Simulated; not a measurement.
## Phonon-limited resistivity of SrZnB in the AlB2 type

Aim: how strongly do electrons couple to phonons in SrZnB in the AlB2 type, and what resistivity does that give?

Main program and level: unnamed code; DFT PBEsol, scalar-relativistic, plane waves, PAW; PAW set soft_1.

The structure was built from a prototype and need not be the compound's stable phase.

### Step 1. The starting structure

The structure is hexagonal, space group P-6m2 (No. 187). The conventional cell has a = 4.416 Å, b = 4.416 Å, c = 4.637 Å, α = 90.00°, β = 90.00°, γ = 120.00°. Sr has 6 Zn at 3.45 Å and 6 B at 3.45 Å nearest. Nearest to B lie 3 Zn at 2.55 Å and 6 Sr at 3.45 Å. Zn has 3 B at 2.55 Å and 6 Sr at 3.45 Å nearest. Farther neighbours are not listed.

### Step 2. Rough relaxation

Large forces or a large pressure at the start call for a first relaxation with loose thresholds.

input.yaml reads:

```yaml
crystal:
  lattice:
    - [4.41613, 0.0, 0.0]
    - [-2.20806, 3.82448, 0.0]
    - [0.0, 0.0, 4.63693]
  atoms:
    - { symbol: Sr, position: [0.0, 0.0, 0.0] }
    - { symbol: B, position: [0.33333333, 0.66666667, 0.5] }
    - { symbol: Zn, position: [0.66666667, 0.33333333, 0.5] }
kpoints:
  mp_grid: { grid: [6, 6, 4] }
hamiltonian:
  xc: pbesol
  pseudopotentials: { kind: paw, paw: { folder: soft_1 }, xc_functional: pbe }
scf:
  occupations: { method: gaussian, width: 0.1 }
output:
  forces: true
  stress: true
  eigenvalues: true
relax:
  adjacent_minimum: "off"
  f_tol: 0.05
  max_steps: 80
  cell: { stress_tol: 0.5 }
```

On the command line:

```sh
dft run input.yaml --threads 4 --pin off --max-ram 12288MiB --backend cpu --events-out ev --progress --plain --runs-dir out
```

Numbers of over 12 decimals in the logs are rounded to 6 here.

Output:

```text
The last accepted step is kept in <dir> (removed where the run ends without a failure and the disk answers)
Engine: dft, aarch64-unknown-linux-gnu
Pseudopotentials: kind: paw
Pseudopotential: Sr, paw, valence charge 10, recommended cutoff 420 eV (normal), soft_1/Sr.paw
Pseudopotential: B, paw, valence charge 3, recommended cutoff 420 eV (normal), soft_1/B.paw
Pseudopotential: Zn, paw, valence charge 12, recommended cutoff 420 eV (normal), soft_1/Zn.paw
Functional definition: PBEsol
  exchange = pbesol_x
  correlation = pbesol_c
Crystal: 3 atoms, lattice volume = 78.315 Å³
Basis set: ecut = 420 eV, 1545 PW (Γ), exchange–correlation on 60×60×64 points (8 copies of the dense FFT grid, shifted against one another)
Bands: 17, of which v1, the nominal top of the filled ones, is band 13 counted from 1 (12 counted from 0)
Symmetry: 12 space group operations
Space group: P-6m2 (ITA 187), of the structure as read, at distance tolerance 4.3e-5 Å
k-points: 21 of 144 (time reversal used)
Non-local potential: Sr, projectors of the file, l = 0: 3, l = 1: 2, l = 2: 2
Non-local potential: B, projectors of the file, l = 0: 2, l = 1: 2, l = 2: 1
Non-local potential: Zn, projectors of the file, l = 0: 2, l = 1: 2, l = 2: 3, l = 3: 1
PAW form: soft (Blöchl's): semilocal exchange-correlation on the pseudo side does not see the compensation charge
PAW frozen core: Sr, regenerated for the run's functional, and the local potential with it (the file was generated under x = pbe(κ = 0.804, μ = 0.219515), c = pbe(β = 0.066725))
PAW frozen core: B, regenerated for the run's functional, and the local potential with it (the file was generated under x = pbe(κ = 0.804, μ = 0.219515), c = pbe(β = 0.066725))
PAW frozen core: Zn, regenerated for the run's functional, and the local potential with it (the file was generated under x = pbe(κ = 0.804, μ = 0.219515), c = pbe(β = 0.066725))
PAW one-centre angular grid: Sr, 110 points (default); XC on 64 Gauss nodes
PAW one-centre angular grid: B, 110 points (default); XC on 64 Gauss nodes
PAW one-centre angular grid: Zn, 590 points (default); XC on 64 Gauss nodes
Initial density: superposition of atomic densities (chi_scale 0.1, normalization cell, long waves kept (reshape's long-wave potential 0.00 eV rms))
Initial wavefunctions: pseudopotential atomic-orbital guess
Functional: x = pbesol(κ = 0.804, μ = 0.123457), c = pbesol(β = 0.046)
SCF iter   1: F=—  HF=-6925.103191 eV  |F-HF|=—  |Δ(HF+E_count)|=         —  Δρ=7.61e-2  dr2=4.34e0  ethr=3.10e-3  ⟨swp⟩=7.4  Hψ=2402  notcnv=0
preconditioner: auto → Resta (q_TF=auto, 2.255 Å⁻¹)  ε∞=5.2  [insulator: Δε(μ)=0.142 eV  Ē_g=9.847 eV  σ=0.100 eV  W_gap=0.66  n_scr=20 (ndim 8)  ℏωp=20.1 eV  f_vac=0.000  D(μ)=1.73/eV (n_scr^D=8)  ε∞_Penn≈5.2]
SCF iter   2: F=—  HF=-6924.358346 eV  |F-HF|=—  |Δ(HF+E_count)|=   7.45e-1  Δρ=3.97e-2  dr2=5.00e-1  ethr=3.10e-3  ⟨swp⟩=3.5  Hψ=976  notcnv=0  defer=7
preconditioner: auto → Kerker (q_TF=auto, 2.255 Å⁻¹)  [metal: Δε(μ)=0.029 eV  Ē_g=11.405 eV  σ=0.100 eV  W_gap=0.16  n_scr=20 (ndim 8)  ℏωp=20.1 eV  f_vac=0.000  D(μ)=1.32/eV (n_scr^D=8)]
SCF iter   3: F=—  HF=-6924.099954 eV  |F-HF|=—  |Δ(HF+E_count)|=   2.58e-1  Δρ=1.12e-2  dr2=1.68e-1  ethr=2.00e-3  ⟨swp⟩=2.1  Hψ=794  notcnv=0  defer=4
SCF iter   4: F=—  HF=-6924.064495 eV  |F-HF|=—  |Δ(HF+E_count)|=   3.55e-2  Δρ=4.97e-3  dr2=2.05e-2  ethr=6.72e-4  ⟨swp⟩=3.2  Hψ=794  notcnv=0  defer=4
SCF iter   5: F=—  HF=-6924.064545 eV  |F-HF|=—  |Δ(HF+E_count)|=   5.05e-5  Δρ=2.21e-3  dr2=2.74e-3  ethr=8.20e-5  ⟨swp⟩=2.0  Hψ=574  notcnv=0  defer=4
SCF iter   6: F=—  HF=-6924.063929 eV  |F-HF|=—  |Δ(HF+E_count)|=   6.16e-4  Δρ=4.38e-4  dr2=1.46e-4  ethr=1.10e-5  ⟨swp⟩=2.0  Hψ=638  notcnv=0  defer=4
SCF iter   7: F=—  HF=-6924.063942 eV  |F-HF|=—  |Δ(HF+E_count)|=   1.29e-5  Δρ=3.11e-4  dr2=5.04e-5  ethr=5.84e-7  ⟨swp⟩=2.2  Hψ=593  notcnv=0  defer=4
SCF iter   8: F=—  HF=-6924.063915 eV  |F-HF|=—  |Δ(HF+E_count)|=   2.74e-5  Δρ=1.70e-5  dr2=5.15e-7  ethr=2.02e-7  ⟨swp⟩=2.0  Hψ=496  notcnv=0  defer=4
SCF iter   9: F=—  HF=-6924.063915 eV  |F-HF|=—  |Δ(HF+E_count)|=   9.90e-8  Δρ=1.39e-5  dr2=1.47e-7  ethr=4.00e-10  ⟨swp⟩=8.7  Hψ=2130  notcnv=0
SCF iter  10: F=-6924.063915 eV  HF=-6924.063915 eV  |F-HF|=1.12e-9  |Δ(HF+E_count)|=   3.55e-8  Δρ=1.52e-6  dr2=3.75e-9  ethr=4.00e-10  ⟨swp⟩=5.0  Hψ=1282  notcnv=0
SCF 1 converged in 10 iterations: F = -6924.063915 eV  dr2 = 3.75e-9
  greatest PAW one-centre occupation: 0.987 electrons in one spin orbital (limit 2), on the Sr atom at site 0 (counted from 0), in its partial waves of l = 0
relax step   1: F+E_penalty+E_count = -6924.06391467 eV  Δ(F+E_penalty+E_count) = +0.000e0 eV  max|allowed force component| = 1.619e-16 eV/Å  Δτ_max = 0.0000 Å  P = -10.563 GPa  Ω = 78.315 Å³  (10 SCF iters, dr2 threshold 1.00e-7 eV, accepted)
Crystal: 3 atoms, lattice volume = 68.303 Å³
Basis set: ecut = 420 eV, 1317 PW (Γ), exchange–correlation on 60×60×64 points (8 copies of the dense FFT grid, shifted against one another)
Initial density: handed on by an earlier stage of this run
Initial wavefunctions: those handed on with the density
iter 1 solved again at ethr=5.41e-4 eV; its pass at ethr=3.10e-3 eV (dr2=1.35e-1 eV) is discarded
SCF iter   1: F=—  HF=-6924.715810 eV  |F-HF|=—  |Δ(HF+E_count)|=         —  Δρ=1.34e-2  dr2=1.35e-1  ethr=5.41e-4  ⟨swp⟩=1.0  Hψ=2662  notcnv=0
preconditioner: auto → Resta (q_TF=auto, 2.307 Å⁻¹)  ε∞=4.7  [insulator: Δε(μ)=0.134 eV  Ē_g=11.182 eV  σ=0.100 eV  W_gap=0.53  n_scr=20 (ndim 8)  ℏωp=21.5 eV  f_vac=0.000  D(μ)=1.84/eV (n_scr^D=8)  ε∞_Penn≈4.7]
SCF iter   2: F=—  HF=-6924.686343 eV  |F-HF|=—  |Δ(HF+E_count)|=   2.95e-2  Δρ=5.64e-3  dr2=9.27e-3  ethr=5.41e-4  ⟨swp⟩=2.0  Hψ=626  notcnv=0
preconditioner: auto → Kerker (q_TF=auto, 2.307 Å⁻¹)  [metal: Δε(μ)=0.072 eV  Ē_g=11.441 eV  σ=0.100 eV  W_gap=0.39  n_scr=20 (ndim 8)  ℏωp=21.5 eV  f_vac=0.000  D(μ)=1.68/eV (n_scr^D=8)]
SCF iter   3: F=—  HF=-6924.680973 eV  |F-HF|=—  |Δ(HF+E_count)|=   5.37e-3  Δρ=1.94e-3  dr2=5.11e-3  ethr=3.71e-5  ⟨swp⟩=2.0  Hψ=751  notcnv=0  defer=4
SCF iter   4: F=—  HF=-6924.679879 eV  |F-HF|=—  |Δ(HF+E_count)|=   1.09e-3  Δρ=1.04e-3  dr2=9.16e-4  ethr=2.05e-5  ⟨swp⟩=2.2  Hψ=481  notcnv=0  defer=4
SCF iter   5: F=—  HF=-6924.679827 eV  |F-HF|=—  |Δ(HF+E_count)|=   5.15e-5  Δρ=3.11e-4  dr2=6.99e-5  ethr=3.66e-6  ⟨swp⟩=2.0  Hψ=523  notcnv=0  defer=4
SCF iter   6: F=—  HF=-6924.679806 eV  |F-HF|=—  |Δ(HF+E_count)|=   2.08e-5  Δρ=1.07e-4  dr2=7.89e-6  ethr=2.79e-7  ⟨swp⟩=2.0  Hψ=547  notcnv=0  defer=4
[...]
preconditioner: auto → Kerker (q_TF=auto, 2.362 Å⁻¹)  [metal: Δε(μ)=0.031 eV  Ē_g=11.518 eV  σ=0.100 eV  W_gap=0.17  n_scr=20 (ndim 8)  ℏωp=23.1 eV  f_vac=0.000  D(μ)=2.55/eV (n_scr^D=20)]
SCF iter   2: F=—  HF=-6925.039723 eV  |F-HF|=—  |Δ(HF+E_count)|=   4.10e-2  Δρ=5.93e-3  dr2=1.69e-2  ethr=7.83e-4  ⟨swp⟩=2.0  Hψ=623  notcnv=0
SCF iter   3: F=—  HF=-6925.031121 eV  |F-HF|=—  |Δ(HF+E_count)|=   8.60e-3  Δρ=2.97e-3  dr2=9.78e-3  ethr=6.78e-5  ⟨swp⟩=2.0  Hψ=769  notcnv=0  defer=8
SCF iter   4: F=—  HF=-6925.029222 eV  |F-HF|=—  |Δ(HF+E_count)|=   1.90e-3  Δρ=1.35e-3  dr2=1.39e-3  ethr=3.91e-5  ⟨swp⟩=2.1  Hψ=486  notcnv=0  defer=8
SCF iter   5: F=—  HF=-6925.029352 eV  |F-HF|=—  |Δ(HF+E_count)|=   1.29e-4  Δρ=3.92e-4  dr2=9.66e-5  ethr=5.57e-6  ⟨swp⟩=2.0  Hψ=520  notcnv=0  defer=8
SCF iter   6: F=—  HF=-6925.029315 eV  |F-HF|=—  |Δ(HF+E_count)|=   3.65e-5  Δρ=1.27e-4  dr2=1.38e-5  ethr=3.86e-7  ⟨swp⟩=2.6  Hψ=618  notcnv=0  defer=8
SCF iter   7: F=—  HF=-6925.029314 eV  |F-HF|=—  |Δ(HF+E_count)|=   9.79e-7  Δρ=2.51e-5  dr2=5.38e-7  ethr=5.54e-8  ⟨swp⟩=2.7  Hψ=567  notcnv=0  defer=8
SCF iter   8: F=-6925.029314 eV  HF=-6925.029314 eV  |F-HF|=2.58e-8  |Δ(HF+E_count)|=   4.55e-8  Δρ=7.88e-6  dr2=5.63e-8  ethr=1.20e-9  ⟨swp⟩=8.1  Hψ=2000  notcnv=0
SCF 3 converged in 8 iterations: F = -6925.029314 eV  dr2 = 5.63e-8
relax step   3: F+E_penalty+E_count = -6925.02931438 eV  Δ(F+E_penalty+E_count) = -3.495e-1 eV  max|allowed force component| = 2.344e-16 eV/Å  Δτ_max = 0.0000 Å  P = -2.984 GPa  Ω = 59.317 Å³  energy of the carried Pulay correction = +4.698e-3 eV  (8 SCF iters, dr2 threshold 3.00e-7 eV, accepted)
[...]
relax step   4: F+E_penalty+E_count = -6925.07722832 eV  Δ(F+E_penalty+E_count) = -4.791e-2 eV  max|allowed force component| = 2.714e-16 eV/Å  Δτ_max = 0.0000 Å  P = +1.574 GPa  Ω = 55.093 Å³  energy of the carried Pulay correction = +5.945e-3 eV  (8 SCF iters, dr2 threshold 3.00e-7 eV, accepted)
[...]
relax step   5: F+E_penalty+E_count = -6925.10642752 eV  Δ(F+E_penalty+E_count) = -2.920e-2 eV  max|allowed force component| = 2.714e-16 eV/Å  Δτ_max = 0.0000 Å  P = +1.508 GPa  Ω = 55.039 Å³  energy of the carried Pulay correction = +5.992e-3 eV  (7 SCF iters, dr2 threshold 3.00e-7 eV, accepted)
[...]
relax step   6: F+E_penalty+E_count = -6925.11218549 eV  Δ(F+E_penalty+E_count) = -5.758e-3 eV  max|allowed force component| = 1.696e-16 eV/Å  Δτ_max = 0.0000 Å  P = -0.080 GPa  Ω = 56.430 Å³  energy of the carried Pulay correction = +5.595e-3 eV  (6 SCF iters, dr2 threshold 3.00e-7 eV, accepted)
[...]
relax step   7: F+E_penalty+E_count = -6925.11331048 eV  Δ(F+E_penalty+E_count) = -1.125e-3 eV  max|allowed force component| = 2.668e-16 eV/Å  Δτ_max = 0.0000 Å  P = -0.063 GPa  Ω = 56.370 Å³  energy of the carried Pulay correction = +5.607e-3 eV  (5 SCF iters, dr2 threshold 3.00e-7 eV, accepted)
Basis set: ecut = 420 eV, 1107 PW (Γ), exchange–correlation on 54×54×64 points (8 copies of the dense FFT grid, shifted against one another)
Initial wavefunctions: pseudopotential atomic-orbital guess (no wavefunctions were taken with the density)
iter 1 solved again at ethr=1.50e-6 eV; its pass at ethr=3.10e-3 eV (dr2=3.75e-4 eV) is discarded
SCF iter   1: F=—  HF=-6925.110971 eV  |F-HF|=—  |Δ(HF+E_count)|=         —  Δρ=3.28e-4  dr2=1.93e-5  ethr=1.50e-6  ⟨swp⟩=3.1  Hψ=3403  notcnv=0
preconditioner: auto → Kerker (q_TF=auto, 2.383 Å⁻¹)  [metal: Δε(μ)=0.052 eV  Ē_g=11.908 eV  σ=0.100 eV  W_gap=0.28  n_scr=20 (ndim 8)  ℏωp=23.7 eV  f_vac=0.000  D(μ)=2.17/eV (n_scr^D=20)]
SCF iter   2: F=—  HF=-6925.110976 eV  |F-HF|=—  |Δ(HF+E_count)|=   5.15e-6  Δρ=4.65e-4  dr2=5.79e-5  ethr=7.72e-8  ⟨swp⟩=2.0  Hψ=526  notcnv=0
SCF iter   3: F=—  HF=-6925.110964 eV  |F-HF|=—  |Δ(HF+E_count)|=   1.26e-5  Δρ=4.49e-5  dr2=2.47e-7  ethr=7.72e-8  ⟨swp⟩=2.0  Hψ=506  notcnv=0
SCF iter   4: F=—  HF=-6925.110959 eV  |F-HF|=—  |Δ(HF+E_count)|=   4.91e-6  Δρ=3.30e-5  dr2=1.61e-7  ethr=9.87e-10  ⟨swp⟩=2.1  Hψ=538  notcnv=0
SCF iter   5: F=—  HF=-6925.110959 eV  |F-HF|=—  |Δ(HF+E_count)|=   5.16e-7  Δρ=4.27e-6  dr2=4.09e-9  ethr=6.45e-10  ⟨swp⟩=2.0  Hψ=520  notcnv=0
SCF iter   6: F=-6925.110959 eV  HF=-6925.110959 eV  |F-HF|=9.82e-11  |Δ(HF+E_count)|=   3.71e-9  Δρ=7.77e-7  dr2=3.21e-10  ethr=1.20e-11  ⟨swp⟩=5.7  Hψ=1538  notcnv=0
SCF 8 converged in 6 iterations: F = -6925.110959 eV  dr2 = 3.21e-10
relax step   8: F+E_penalty+E_count = -6925.11095933 eV  Δ(F+E_penalty+E_count) = +2.351e-3 eV  max|allowed force component| = 2.760e-16 eV/Å  Δτ_max = 0.0000 Å  P = -0.099 GPa  Ω = 56.370 Å³  stress off target by 1.26e-1 GPa  SCF on the basis re-selected at this cell (its energy is not comparable with the rows above)  (6 SCF iters)
basis re-selected at this cell: Δ(F+E_penalty+E_count) = +2.351e-3 eV, ΔP = -0.036 GPa vs the last step (what re-selecting the basis moved, of the pressure what is left beyond the Pulay correction that the steps carried, after the strain that the cell walked since its last selection, with what the two solves' SCF thresholds leave and, on support functions, any second-order correction that the steps lacked; it is no measure of the basis error at this ecutwfc). The dense FFT grid was sized anew with the basis: this SCF ran on 27×27×32 points, the steps before it on 30×30×32, so part of this shift can come from that change (see relax.cell in the input reference). [rest of the remark cut]
SCF converged after 6 iterations
Free energy (F): -6925.110959 eV
Harris-Foulkes:  -6925.110959 eV  (|F-HF|=9.82e-11)
Internal energy: -6925.100112 eV  (E = F + TS)
E sigma→0 (E₀):  -6925.105536 eV
Entropy (-TS):   -0.010847 eV (-3.616 meV/atom)
Fermi energy:    8.596242 eV
--- Per-component energies (eV) ---
  E_band       = -43.154431
  E_kinetic    = 426.363511
  E_local      = -2693.933968  (includes V_loc(G=0)·N_el)
  E_nonlocal   = 1058.209070
  E_hartree    = 934.763875
  E_xc         = -283.683872
  E_vxc        = -244.712398  (∫ρ·V_xc dr)
  E_paw        = -4570.821065  (= ΣΔE_a)
  E_vpaw       = -458.607436  (= ΣTr[D̂ρ^β])
  E_aug_tail   = -0.000261  (compensation charges beyond the density's cutoff)
  E_ewald      = -1796.943817
  E_core_change = 0.946415  (= ΣΔE_core)
  E_smearing   = -0.010847  (= −TS)
  E_closure    = 0.000000  (closes the sum)
  Σ components = -6925.110959   (vs F -6925.110959, Δ=0.00e0)
--- Forces (eV/Å), atoms counted from 1 ---
  atom   1  Sr    -0.00000000     0.00000000    -0.00000000
  atom   2  B      0.00000000    -0.00000000     0.00000000
  atom   3  Zn    -0.00000000     0.00000000    -0.00000000
  max |Σ_I F_I| component: 2.01e-17 eV/Å
--- Stress (GPa, compression-positive) ---
       -0.125874       0.000000      -0.000000
        0.000000      -0.125874       0.000000
        0.000000       0.000000      -0.045647
  P = ⅓ Tr σ = -0.0991 GPa (-0.991 kbar)
--- Band table (eV; the first three rows and the last of 21) ---
  k-point 0: bands = [... 9 lower, 1.8481, 8.2526, 9.1696, 9.9043, 9.9043, 12.8914, 13.7766, 13.7766]
  k-point 1: bands = [... 9 lower, 1.9633, 6.4030, 10.1899, 10.1899, 10.9156, 12.9776, 12.9776, 13.2958]
  k-point 2: bands = [... 9 lower, 2.2465, 5.2106, 10.5866, 10.5866, 12.0181, 12.5194, 12.5194, 13.1160]
  k-point 20: bands = [... 9 lower, 3.8325, 4.3227, 6.9923, 8.6104, 9.2848, 14.0759, 14.8124, 15.3828]
--- Relaxed structure (7 steps of the walk, 7 accepted, 1 SCFs on fresh bases) ---
  F+E_penalty+E_count = -6925.11095933 eV   max|allowed force component| = 2.760e-16 eV/Å   (the final SCF, on the basis selected at the relaxed cell)
  cell:  # Å, volume = 56.3701 Å³
    - [3.780114, -2.470998650832894e-6, -1.3208791846036676e-17]
    - [-1.890055, 3.273676, 6.6043884454343574e-18]
    - [-1.3869213386293651e-17, 0, 4.555208]
  atoms:
    - { symbol: Sr, position: [0, 0, 0] }
    - { symbol: B, position: [0.333333, 0.666667, 0.5] }
    - { symbol: Zn, position: [0.666667, 0.333333, 0.5] }
```

It took 7.8 s on 4 threads of Arm Neoverse V2, shared host; peak memory 0.45 GiB; 28 s of CPU time.

Step by step:

```
step  energy less that of the first step (eV)  largest force component (eV/Å)  pressure (GPa)  volume (Å³)
   1                                   0.0000                          0.0000          -10.56        78.31
   2                                  -0.6159                          0.0000           -8.29        68.30
   3                                  -0.9654                          0.0000           -2.98        59.32
   4                                  -1.0133                          0.0000            1.57        55.09
   5                                  -1.0425                          0.0000            1.51        55.04
   6                                  -1.0483                          0.0000           -0.08        56.43
   7                                  -1.0494                          0.0000           -0.06        56.37
  8*                                  -1.0470                          0.0000           -0.10        56.37
```

Relaxation steps marked * repeat the geometry before them on a plane-wave basis chosen anew for their cell, so energy and pressure can jump there.

The run keeps the 12 symmetry operations that it works with, so distortions that break them were not tested.

```
     cell as run  before  after   change
           a (Å)   4.416  3.780  -14.4 %
           b (Å)   4.416  3.780  -14.4 %
           c (Å)   4.637  4.555   -1.8 %
volume (Å³/atom)   26.10  18.79  -28.0 %
```

Final coordinates:

```xyz
3
Lattice="3.7801 0.0000 0.0000 -1.8901 3.2737 0.0000 0.0000 0.0000 4.5552" Properties=species:S:1:pos:R:3 pbc="T T T"
Sr    0.0000    0.0000    0.0000
B     0.0000    2.1825    2.2776
Zn    1.8901    1.0912    2.2776
```

Numbers from this step:

```
pressure          : -0.09913 GPa
volume per atom   : 18.79 Å³/atom
metallic on mesh  : yes
gap on the k-mesh : 0 eV
```

The largest force is now zero by symmetry and the largest stress component 0.13 GPa.

### Step 3. Relaxing cell and atoms

Lattice constant and positions set the bands and the force constants, so the cell is relaxed first.

input.yaml, the sections that differ from step 2:

```yaml
crystal:
  lattice:
    - [3.7801143472, -2.471e-06, 0.0]
    - [-1.8900550337, 3.2736762894, 0.0]
    - [0.0, 0.0, 4.5552084907]
  atoms:
    - { symbol: Sr, position: [0.0, 0.0, 0.0] }
    - { symbol: B, position: [0.3333333333, 0.6666666667, 0.5] }
    - { symbol: Zn, position: [0.6666666667, 0.3333333333, 0.5] }
kpoints:
  mp_grid: { grid: [9, 9, 6] }
relax:
  adjacent_minimum: "off"
  f_tol: 0.005
  max_steps: 80
  cell: { stress_tol: 0.05 }
# hamiltonian, scf, output: as in step 2
```

Output:

```text
[the first part of the log is left out]
  E_paw        = -4570.787027  (= ΣΔE_a)
  E_vpaw       = -458.554174  (= ΣTr[D̂ρ^β])
  E_aug_tail   = -0.000280  (compensation charges beyond the density's cutoff)
  E_ewald      = -1798.847910
  E_core_change = 0.946415  (= ΣΔE_core)
  E_smearing   = -0.014355  (= −TS)
  E_closure    = 0.000000  (closes the sum)
  Σ components = -6925.147491   (vs F -6925.147491, Δ=0.00e0)
[...]
--- Stress (GPa, compression-positive) ---
        0.027480       0.000000      -0.000000
       -0.000000       0.027480       0.000000
       -0.000000       0.000000      -0.000011
  P = ⅓ Tr σ = 0.0183 GPa (0.183 kbar)
--- Band table (eV; the first three rows and the last of 48) ---
[...]
--- Relaxed structure (3 steps of the walk, 3 accepted, 1 SCFs on fresh bases) ---
[...]
cell:  # Å, volume = 56.2115 Å³
    - [3.781429, -2.4718309011058808e-6, 2.20896590128268e-19]
    - [-1.890712, 3.274814, -1.1044817001448045e-19]
    - [2.661903663475227e-19, 0, 4.539239]
  atoms:
    - { symbol: Sr, position: [0, 0, 0] }
    - { symbol: B, position: [0.333333, 0.666667, 0.5] }
    - { symbol: Zn, position: [0.666667, 0.333333, 0.5] }
```

Elapsed: 5.4 s, on 4 threads; peak memory 0.47 GiB; 20 s of CPU time.

Relaxation path:

```
step  energy less that of the first step (eV)  largest force component (eV/Å)  pressure (GPa)  volume (Å³)
   1                                   0.0000                          0.0000           -0.15        56.37
   2                                  -0.0003                          0.0000            0.13        56.11
   3                                  -0.0003                          0.0000            0.02        56.21
   4                                  -0.0002                          0.0000            0.02        56.21
```

The log counts 1 steps on a newly chosen plane-wave basis, not all of them marked here; energy and pressure can jump at such steps.

```
conventional cell, symmetrised  before  after  change
                         a (Å)   3.780  3.781  +0.0 %
                         b (Å)   3.780  3.781  +0.0 %
                         c (Å)   4.555  4.539  -0.4 %
              volume (Å³/atom)   18.79  18.74  -0.3 %
```

Final coordinates:

```
Sr B Zn
1.0
     3.78143    0.00000    0.00000
    -1.89071    3.27481    0.00000
     0.00000    0.00000    4.53924
Sr B Zn
1 1 1
Direct
  0.00000 0.00000 0.00000
  0.33333 0.66667 0.50000
  0.66667 0.33333 0.50000
```

Numbers from this step:

```yaml
pressure: 0.01832 GPa
volume_per_atom: 18.74 Å³/atom
```

The largest force is now zero by symmetry and the largest stress component 0.027 GPa.

(Continued in part 2 of 4.)

[Logs are printed without paths, hosts, clocks, repeated set-up lines and the standing remarks that a program may print on its own settings, such as how far it seeks lower states.]

[Hosts, paths, dates, database ids (printed as entryN), source tags and the programs' standing remarks are cut or masked in the printed files.]
